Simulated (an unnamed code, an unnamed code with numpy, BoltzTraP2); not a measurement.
# K3TeBr (invented, antiperovskite type): band edges, effective masses and transport

Wanted: the gap, valleys, effective masses and constant-relaxation-time transport of K3TeBr (invented, antiperovskite type).

Calculated with the unnamed code; DFT LDA, scalar-relativistic, plane waves, PAW.

This is a report of a sequence of runs, with most program output left out.

**1. Starting point**

It takes space group Pm-3m (No. 221, cubic). Conventional cell: a = 7.180 Å, b = 7.180 Å, c = 7.180 Å, α = 90.00°, β = 90.00°, γ = 90.00°. Nearest to Te lie 6 K at 3.59 Å. Nearest to K lie 2 Te at 3.59 Å. Farther neighbours and most contacts between anions are not listed.

As a file:

```cif
data_structure
_symmetry_space_group_name_H-M 'Pm-3m'
_symmetry_Int_Tables_number 221
_cell_length_a 7.1800
_cell_length_b 7.1800
_cell_length_c 7.1800
_cell_angle_alpha 90.000
_cell_angle_beta 90.000
_cell_angle_gamma 90.000
_cell_volume 370.15
loop_
_atom_site_label
_atom_site_type_symbol
_atom_site_symmetry_multiplicity
_atom_site_Wyckoff_symbol
_atom_site_fract_x
_atom_site_fract_y
_atom_site_fract_z
_atom_site_occupancy
Br1 Br 1 a 0.00000 0.00000 0.00000 1
Te1 Te 1 b 0.50000 0.50000 0.50000 1
K1 K 3 c 0.50000 0.50000 0.00000 1
```

**2. A first look on a coarse mesh**

A coarse mesh with broad smearing shows cheaply whether there is a gap and how far the cell is from rest. The later settings follow from it.

Input file input.yaml:

```yaml
crystal:
  lattice:
    - [7.18, 0.0, 0.0]
    - [0.0, 7.18, 0.0]
    - [0.0, 0.0, 7.18]
  atoms:
    - { symbol: Br, position: [0.0, 0.0, 0.0] }
    - { symbol: Te, position: [0.5, 0.5, 0.5] }
    - { symbol: K, position: [0.5, 0.5, 0.0] }
    - { symbol: K, position: [0.5, 0.0, 0.5] }
    - { symbol: K, position: [0.0, 0.5, 0.5] }
kpoints:
  mp_grid: { grid: [4, 4, 4] }
hamiltonian:
  xc: lda
scf:
  occupations: { method: gaussian, width: 0.1 }
output:
  forces: true
  stress: true
  eigenvalues: true
```

Command:

```console
$ dft run input.yaml --threads 4 --pin off --max-ram 9216MiB --backend cpu --events-out ev --progress --plain --runs-dir out
```

It took 0.75 s on 4 threads of AMD EPYC 9R45, shared host; peak memory 0.69 GiB.

Numbers from this step:

```yaml
free_energy: -14013.9732 eV
pressure: -1.748 GPa
energy_per_atom: -2802.7946 eV
volume_per_atom: 74.03 Å³
vbm_k: 0, 0, 0
cbm_k: 0, 0, 0
gap_on_the_ground_state_mesh: 1.649 eV
direct_gap_on_the_ground_state_mesh: 1.649 eV
```

The cell starts stretched (-1.7 GPa), and the mesh shows a gap of 1.65 eV.

**3. Relaxation**

Gaps and masses hang on the geometry, which is therefore relaxed at this level first.

Changes to input.yaml since step 2:

```diff
@@ -16,3 +16,3 @@
 scf:
-  occupations: { method: gaussian, width: 0.1 }
+  occupations: { method: gaussian, width: 0.02 }
 output:
@@ -21 +21,6 @@
   eigenvalues: true
+relax:
+  adjacent_minimum: "off"
+  f_tol: 0.005
+  max_steps: 80
+  cell: { stress_tol: 0.05 }
```

The job ended after 4.4 s (4 threads; peak memory 0.72 GiB).

Step by step:

| step | energy less that of the first step (eV) | largest force component (eV/Å) | pressure (GPa) | volume (Å³) |
| --- | --- | --- | --- | --- |
| 1 | 0.0000 | 0.0000 | -1.75 | 370.15 |
| 2 | -0.2225 | 0.0000 | -1.67 | 349.42 |
| 3 | -0.6798 | 0.0000 | -1.18 | 299.87 |
| 4 | -0.8636 | 0.0000 | 0.07 | 255.25 |
| 5 | -0.8638 | 0.0000 | -0.02 | 257.34 |
| 6* | -0.8610 | 0.0000 | -0.03 | 257.34 |

Relaxation steps marked * repeat the geometry before them on a plane-wave basis chosen anew for their cell, so energy and pressure can jump there.

The run keeps the 48 symmetry operations that it works with, so distortions that break them were not tested.

| conventional cell, symmetrised | before | after | change |
| --- | --- | --- | --- |
| a (Å) | 7.180 | 6.361 | -11.4 % |
| b (Å) | 7.180 | 6.361 | -11.4 % |
| c (Å) | 7.180 | 6.361 | -11.4 % |
| volume (Å³/atom) | 74.03 | 51.47 | -30.5 % |

Final coordinates:

```
Br Te K
1.0
     6.36067    0.00000    0.00000
     0.00000    6.36067    0.00000
     0.00000    0.00000    6.36067
Br Te K
1 1 3
Direct
  0.00000 0.00000 0.00000
  0.50000 0.50000 0.50000
  0.50000 0.50000 0.00000
  0.50000 0.00000 0.50000
  0.00000 0.50000 0.50000
```

This step gave:

| Item | Value |
| --- | --- |
| free energy | -14014.8342 eV |
| pressure | -0.02767 GPa |
| energy per atom | -2802.9668 eV |
| volume per atom | 51.47 Å³ |
| gap on the ground-state mesh | 1.653 eV |
| direct gap on the ground-state mesh | 1.653 eV |

The relaxation ends with a pressure of -0.03 GPa.

**4. Relaxing the structure**

This relaxation starts from the cell in which the run before ended, with a plane-wave basis chosen for that cell.

Changes to input.yaml since step 3:

```diff
@@ -2,5 +2,5 @@
   lattice:
-    - [7.18, 0.0, 0.0]
-    - [0.0, 7.18, 0.0]
-    - [0.0, 0.0, 7.18]
+    - [6.3606740764, 0.0, 0.0]
+    - [0.0, 6.3606740764, 0.0]
+    - [0.0, 0.0, 6.3606740764]
   atoms:
@@ -21,2 +21,6 @@
   eigenvalues: true
+  write_density: true
+  write_potential: true
+  elf: true
+  volumetric_format: npy
 relax:
```

Run time: 1.3 s. Hardware: 4 threads; peak memory 0.64 GiB.

Little changed from the start: no atom moved by 0.005 Å and no cell edge by 0.1 %.

**5. Tighter thresholds**

The runs that follow take small differences, which need a base closer to rest than an ordinary relaxation gives.

input.yaml, the sections that differ from step 4:

```yaml
scf:
  occupations: { method: fixed }
output:
  forces: true
  stress: true
  eigenvalues: true
relax:
  adjacent_minimum: "off"
  f_tol: 0.001
  max_steps: 60
  cell: { stress_tol: 0.01 }
# crystal, kpoints, hamiltonian: as in step 4
```

Elapsed: 2.2 s, on 4 threads; peak memory 0.63 GiB; 7.7 s of CPU time.

Little changed from the start: no atom moved by 0.005 Å and no cell edge by 0.1 %.

This step gave:

| Quantity | Value |
| --- | --- |
| pressure | -1.42e-5 GPa |
| volume per atom | 51.34 Å³ |
| gap on the ground-state mesh | 1.652 eV |
| direct gap on the ground-state mesh | 1.652 eV |

**6. Band mesh and path**

Transport needs the bands over the whole zone. They are solved at fixed density on 8×8×8 points, with empty bands.

Input file input.yaml:

```yaml
crystal:
  lattice:
    - [6.3551846791, 0.0, 0.0]
    - [0.0, 6.3551846791, 0.0]
    - [0.0, 0.0, 6.3551846791]
  atoms:
    - { symbol: Br, position: [0.0, 0.0, 0.0] }
    - { symbol: Te, position: [0.5, 0.5, 0.5] }
    - { symbol: K, position: [0.5, 0.5, 0.0] }
    - { symbol: K, position: [0.5, 0.0, 0.5] }
    - { symbol: K, position: [0.0, 0.5, 0.5] }
kpoints:
  mp_grid: { grid: [4, 4, 4] }
  band_path:
    path:
      - [[0.0, 0.0, 0.0], [0.0, 0.5, 0.0], [0.5, 0.5, 0.0], [0.0, 0.0, 0.0], [0.5, 0.5, 0.5], [0.0, 0.5, 0.0]]
      - [[0.5, 0.5, 0.5], [0.5, 0.5, 0.0]]
    npoints: 8
hamiltonian:
  xc: lda
scf:
  occupations: { method: gaussian, width: 0.01 }
  n_extra_bands: 11
output:
  eigenvalues: true
  boltztrap: { nscf_kmesh: [8, 8, 8] }
checkpoint:
  read: start.run
  write: ck
  compress: false
  write_wavefunctions: false
  write_every: 100000
```

Run time: 2.4 s. Hardware: 4 threads; peak memory 0.65 GiB; 8.9 s of CPU time.

The electronic bands at the labelled points (eV, zero at the Fermi level of the run; v1 is the highest filled band, c1 the lowest empty one):

| point | v4 | v3 | v2 | v1 | c1 | c2 | c3 | c4 |
| --- | --- | --- | --- | --- | --- | --- | --- | --- |
| Γ | -2.06 | -0.83 | -0.83 | -0.83 | 0.83 | 2.92 | 2.92 | 3.54 |
| halfway | -2.06 | -1.29 | -0.88 | -0.88 | 1.33 | 3.03 | 3.19 | 3.65 |
| X | -2.05 | -1.66 | -0.93 | -0.93 | 2.27 | 2.39 | 3.69 | 3.80 |
| halfway | -2.05 | -1.57 | -1.26 | -0.95 | 2.37 | 2.64 | 3.56 | 3.78 |
| M | -2.05 | -1.51 | -1.51 | -0.98 | 2.49 | 3.02 | 3.54 | 3.54 |
| halfway | -2.05 | -1.32 | -1.22 | -0.92 | 1.69 | 3.16 | 3.31 | 3.65 |
| Γ | -2.06 | -0.83 | -0.83 | -0.83 | 0.83 | 2.92 | 2.92 | 3.54 |
| halfway | -2.13 | -1.30 | -1.28 | -1.28 | 2.02 | 3.41 | 3.41 | 3.55 |
| R | -2.13 | -1.72 | -1.72 | -1.72 | 3.54 | 3.58 | 3.58 | 3.58 |
| halfway | -2.09 | -1.58 | -1.35 | -1.28 | 2.56 | 2.96 | 3.54 | 3.71 |
| X | -2.05 | -1.66 | -0.93 | -0.93 | 2.27 | 2.39 | 3.69 | 3.80 |
| jump to R | -2.13 | -1.72 | -1.72 | -1.72 | 3.54 | 3.58 | 3.58 | 3.58 |
| halfway | -2.09 | -1.60 | -1.60 | -1.38 | 2.81 | 3.45 | 3.53 | 3.53 |
| M | -2.05 | -1.51 | -1.51 | -0.98 | 2.49 | 3.02 | 3.54 | 3.54 |

On this path the gap is direct, 1.65 eV, with the valence top at Γ and the conduction bottom at Γ.

**7. Curvature at the band edges**

The curvature is taken from levels at small steps around each extremum, in 13 directions and at two step lengths.

input.yaml, the sections that differ from step 6:

```yaml
kpoints:
  mp_grid: { grid: [4, 4, 4] }
output:
  eigenvalues: true
  eigenstates:
    kpoints:
      - [0.0, 0.0, 0.0]
      - [0.008091672, 0.0, 0.0]
      - [0.0, 0.008091672, 0.0]
      - [0.0, 0.0, 0.008091672]
      - [0.005721676, 0.005721676, 0.0]
      - [0.005721676, -0.005721676, 0.0]
      - [0.005721676, 0.0, 0.005721676]
      - [0.005721676, 0.0, -0.005721676]
      [... 98 more points cut here ...]
# crystal, hamiltonian, scf, checkpoint: as in step 6
```

Elapsed: 4.2 s, on 4 threads; peak memory 0.87 GiB.

Numbers from this step:

```
gap                             : 1.651 eV
least direct gap at the extrema : 1.651 eV
```

Principal masses from central differences at 0.008 and 0.03 1/Å; none where several bands meet, where no mass tensor could be fitted or where the gap at the point is too small for a parabola. Band extrema:

| band | point | k1 | k2 | k3 | valleys in the zone | degeneracy | E - E_VBM (eV) | direct gap there (eV) | m1 (m_e) | m2 (m_e) | m3 (m_e) | DOS mass of one valley (m_e) | conductivity mass (m_e) | non-parabolicity (1/eV) |
| --- | --- | --- | --- | --- | --- | --- | --- | --- | --- | --- | --- | --- | --- | --- |
| conduction | Γ | 0 | 0 | 0 | 1 | 1 | 1.651 | 1.651 | 0.363 | 0.363 | 0.363 | 0.363 | 0.363 | - |
| valence | Γ | 0 | 0 | 0 | 1 | 3 | 0 | 1.651 | - | - | - | - | - | - |

Cartesian directions of the cell. Directional masses, by row:

| band | point | branch from the edge | offset from the edge (eV) | m along 100 (m_e) | m along 010 (m_e) | m along 001 (m_e) | m along 110 (m_e) | m along 101 (m_e) | m along 011 (m_e) | m along 111 (m_e) |
| --- | --- | --- | --- | --- | --- | --- | --- | --- | --- | --- |
| conduction | Γ | 1 | 0 | 0.363 | 0.363 | 0.363 | 0.363 | 0.363 | 0.363 | 0.363 |
| valence | Γ | 1 | 0 | 3.63 | 3.63 | 3.63 | 3.63 | 3.63 | 3.63 | 1.13 |
| valence | Γ | 2 | 0 | 3.63 | 3.63 | 3.63 | 0.839 | 0.839 | 0.839 | 1.13 |
| valence | Γ | 3 | 0 | 0.344 | 0.344 | 0.344 | 0.503 | 0.503 | 0.503 | 0.595 |

Band alignment, in eV, zero at the valence-band maximum:

|  | energy (eV) |
| --- | --- |
| conduction Γ | 1.65 |
| valence Γ | 0.00 |
| valence Γ | 0.00 |
| valence Γ | 0.00 |

The refined gap is 1.651 eV, within a few meV of the value on the ground-state mesh. The valence top is threefold here, which spin–orbit coupling would split.

**8. Boltzmann transport at constant relaxation time**

Boltzmann transport with one relaxation time: doping only moves the chemical potential, and τ drops out of the Seebeck and Hall coefficients.

This step: DFT LDA, scalar-relativistic, plane waves, PAW (unnamed code with numpy post-processing).

Numbers from this step:

- hole density-of-states mass at 300 K: 4.34 m_e, all valleys
- electron density-of-states mass at 300 K: 0.403 m_e, all valleys; rough where light
- gap used: 1.651 eV

Rigid bands, constant relaxation time; rows that the mesh does not resolve are left out; x, y and z agree. Transport, by row, the first 40 of 48 rows:

| T (K) | doping (cm^-3, + holes) | mu - E_VBM (eV) | S x (uV/K) | sigma/tau x (1/(Ω m s)) | kappa_e/tau x (W/(m K s)) | S² sigma/tau x (W/(m K² s)) | R_H, B along z (cm³/C) | Lorenz number (1e-8 V²/K²) | conductivity mass (m_e) | minority/majority carriers | mean S with tau ~ 1/DOS (uV/K) |
| --- | --- | --- | --- | --- | --- | --- | --- | --- | --- | --- | --- |
| 300 | -1.00e21 | 2.374 | -16.5 | 4.22e19 | 3.09e14 | 1.14e10 | -0.00622 | 2.44 | 0.668 | 3.00e-41 | -6.4 |
| 300 | -3.00e20 | 2.03 | -25.7 | 1.71e19 | 1.23e14 | 1.13e10 | -0.0209 | 2.4 | 0.495 | 6.00e-35 | -9.5 |
| 300 | -1.00e20 | 1.841 | -53.7 | 6.63e18 | 4.55e13 | 1.91e10 | -0.0624 | 2.29 | 0.425 | 2.60e-31 | -31.5 |
| 300 | -3.00e19 | 1.732 | -111.1 | 2.08e18 | 1.31e13 | 2.57e10 | -0.208 | 2.09 | 0.406 | 6.10e-29 | -77.7 |
| 300 | -1.00e19 | 1.677 | -186.8 | 7.00e17 | 4.07e12 | 2.44e10 | -0.624 | 1.94 | 0.403 | 1.50e-27 | -145.2 |
| 300 | -3.00e18 | 1.636 | -283 | 2.10e17 | 1.18e12 | 1.68e10 | -2.08 | 1.87 | 0.403 | 2.50e-26 | -237 |
| 300 | -1.00e18 | 1.605 | -375.5 | 7.00e16 | 3.87e11 | 9.87e9 | -6.25 | 1.84 | 0.403 | 2.50e-25 | -327.8 |
| 300 | -1.00e17 | 1.544 | -572.8 | 7.00e15 | 3.85e10 | 2.30e9 | -62.5 | 1.83 | 0.403 | 2.60e-23 | -524.4 |
| 300 | 1.00e17 | 0.1997 | 896.1 | 2.00e15 | 1.21e10 | 1.60e9 | 31.4 | 2.03 | 1.41 | 2.60e-23 | 820.7 |
| 300 | 1.00e18 | 0.1402 | 697.7 | 2.00e16 | 1.22e11 | 9.71e9 | 3.13 | 2.03 | 1.41 | 2.60e-25 | 622.3 |
| 300 | 3.00e18 | 0.1117 | 603.1 | 5.99e16 | 3.65e11 | 2.18e10 | 1.04 | 2.03 | 1.41 | 2.90e-26 | 527.7 |
| 300 | 1.00e19 | 0.0803 | 499.7 | 2.00e17 | 1.22e12 | 4.99e10 | 0.31 | 2.03 | 1.41 | 2.60e-27 | 424.2 |
| 300 | 3.00e19 | 0.0511 | 405.8 | 6.00e17 | 3.66e12 | 9.88e10 | 0.101 | 2.03 | 1.41 | 2.80e-28 | 330.2 |
| 300 | 1.00e20 | 0.0174 | 305.2 | 2.00e18 | 1.23e13 | 1.87e11 | 0.0281 | 2.04 | 1.41 | 2.30e-29 | 229.1 |
| 300 | 3.00e20 | -0.0178 | 219.4 | 5.99e18 | 3.67e13 | 2.88e11 | 0.0075 | 2.04 | 1.41 | 1.90e-30 | 143.6 |
| 300 | 1.00e21 | -0.0668 | 140 | 1.90e19 | 1.13e14 | 3.73e11 | 0.0011 | 1.98 | 1.48 | 8.70e-32 | 80.8 |
| 600 | -1.00e21 | 2.369 | -33 | 4.22e19 | 6.21e14 | 4.59e10 | -0.00624 | 2.45 | 0.668 | 9.80e-21 | -12 |
| 600 | -3.00e20 | 2.021 | -52.2 | 1.68e19 | 2.31e14 | 4.57e10 | -0.021 | 2.3 | 0.505 | 2.70e-17 | -19.8 |
| 600 | -1.00e20 | 1.829 | -100.8 | 6.43e18 | 8.03e13 | 6.53e10 | -0.0627 | 2.08 | 0.438 | 3.40e-15 | -63.7 |
| 600 | -3.00e19 | 1.706 | -181.2 | 2.02e18 | 2.31e13 | 6.63e10 | -0.208 | 1.91 | 0.419 | 1.20e-13 | -137.7 |
| 600 | -1.00e19 | 1.63 | -268.1 | 6.81e17 | 7.49e12 | 4.89e10 | -0.625 | 1.83 | 0.414 | 1.60e-12 | -221 |
| 600 | -3.00e18 | 1.561 | -369.1 | 2.05e17 | 2.22e12 | 2.79e10 | -2.08 | 1.81 | 0.413 | 2.00e-11 | -320.4 |
| 600 | -1.00e18 | 1.502 | -462.9 | 6.84e16 | 7.37e11 | 1.47e10 | -6.25 | 1.8 | 0.412 | 1.90e-10 | -413.7 |
| 600 | -1.00e17 | 1.382 | -661 | 6.84e15 | 7.36e10 | 2.99e9 | -62.5 | 1.79 | 0.412 | 1.90e-8 | -611.5 |
| 600 | 1.00e17 | 0.4629 | 986.1 | 1.80e15 | 1.54e10 | 1.75e9 | 14.6 | 1.43 | 1.57 | 1.90e-8 | 941.5 |
| 600 | 1.00e18 | 0.3439 | 787.7 | 1.80e16 | 1.54e11 | 1.11e10 | 1.45 | 1.43 | 1.57 | 1.90e-10 | 743.1 |
| 600 | 3.00e18 | 0.287 | 693 | 5.39e16 | 4.61e11 | 2.59e10 | 0.484 | 1.43 | 1.57 | 2.10e-11 | 648.5 |
| 600 | 1.00e19 | 0.2246 | 589.4 | 1.80e17 | 1.54e12 | 6.23e10 | 0.145 | 1.43 | 1.57 | 1.90e-12 | 545 |
| 600 | 3.00e19 | 0.1674 | 494.9 | 5.38e17 | 4.61e12 | 1.32e11 | 0.0477 | 1.43 | 1.57 | 2.10e-13 | 451 |
| 600 | 1.00e20 | 0.1038 | 391.7 | 1.79e18 | 1.53e13 | 2.74e11 | 0.0138 | 1.43 | 1.58 | 1.80e-14 | 349.6 |
| 600 | 3.00e20 | 0.0433 | 298.7 | 5.32e18 | 4.53e13 | 4.75e11 | 0.00414 | 1.42 | 1.59 | 1.90e-15 | 261.6 |
| 600 | 1.00e21 | -0.0315 | 199.4 | 1.72e19 | 1.46e14 | 6.83e11 | 9.05e-4 | 1.41 | 1.64 | 1.30e-16 | 179.5 |
| 900 | -1.00e21 | 2.361 | -48.7 | 4.22e19 | 9.18e14 | 1.00e11 | -0.00626 | 2.41 | 0.667 | 8.80e-14 | -17.2 |
| 900 | -3.00e20 | 2.007 | -78.8 | 1.63e19 | 3.25e14 | 1.01e11 | -0.0211 | 2.22 | 0.519 | 2.80e-11 | -34.5 |
| 900 | -1.00e20 | 1.807 | -139.3 | 6.17e18 | 1.10e14 | 1.20e11 | -0.0631 | 1.97 | 0.457 | 1.10e-9 | -92.9 |
| 900 | -3.00e19 | 1.664 | -228.4 | 1.94e18 | 3.20e13 | 1.01e11 | -0.21 | 1.84 | 0.437 | 2.40e-8 | -178.9 |
| 900 | -1.00e19 | 1.564 | -318.6 | 6.53e17 | 1.05e13 | 6.63e10 | -0.629 | 1.79 | 0.431 | 2.60e-7 | -267.5 |
| 900 | -3.00e18 | 1.465 | -420.7 | 1.97e17 | 3.14e12 | 3.48e10 | -2.09 | 1.77 | 0.43 | 3.10e-6 | -369 |
| 900 | -1.00e18 | 1.378 | -514.9 | 6.57e16 | 1.05e12 | 1.74e10 | -6.28 | 1.77 | 0.429 | 2.80e-5 | -463 |
| 900 | -1.00e17 | 1.199 | -711.3 | 6.59e15 | 1.26e11 | 3.34e9 | -62.6 | 2.12 | 0.429 | 0.0028 | -660.8 |

Mean of the diagonal. The Seebeck coefficient by p-type doping:

| p-type doping (cm^-3) | 300 K (μV/K) | 600 K (μV/K) | 900 K (μV/K) |
| --- | --- | --- | --- |
| 1.0e17 | 896 | 986 | 993 |
| 1.0e18 | 698 | 788 | 820 |
| 3.0e18 | 603 | 693 | 725 |
| 1.0e19 | 500 | 589 | 621 |
| 3.0e19 | 406 | 495 | 527 |
| 1.0e20 | 305 | 392 | 423 |
| 3.0e20 | 219 | 299 | 328 |
| 1.0e21 | 140 | 199 | 225 |

(Part 1 of 2 ends here.)

[Launcher and loader lines and one remark on files are left out of these logs.]

[Logs are printed without paths, hosts, clocks, repeated set-up lines and the standing remarks that a program may print on its own settings, such as how far it seeks lower states.]

[Hosts, paths, dates, database ids (printed as entryN), source tags and the programs' standing remarks are cut or masked in the printed files.]
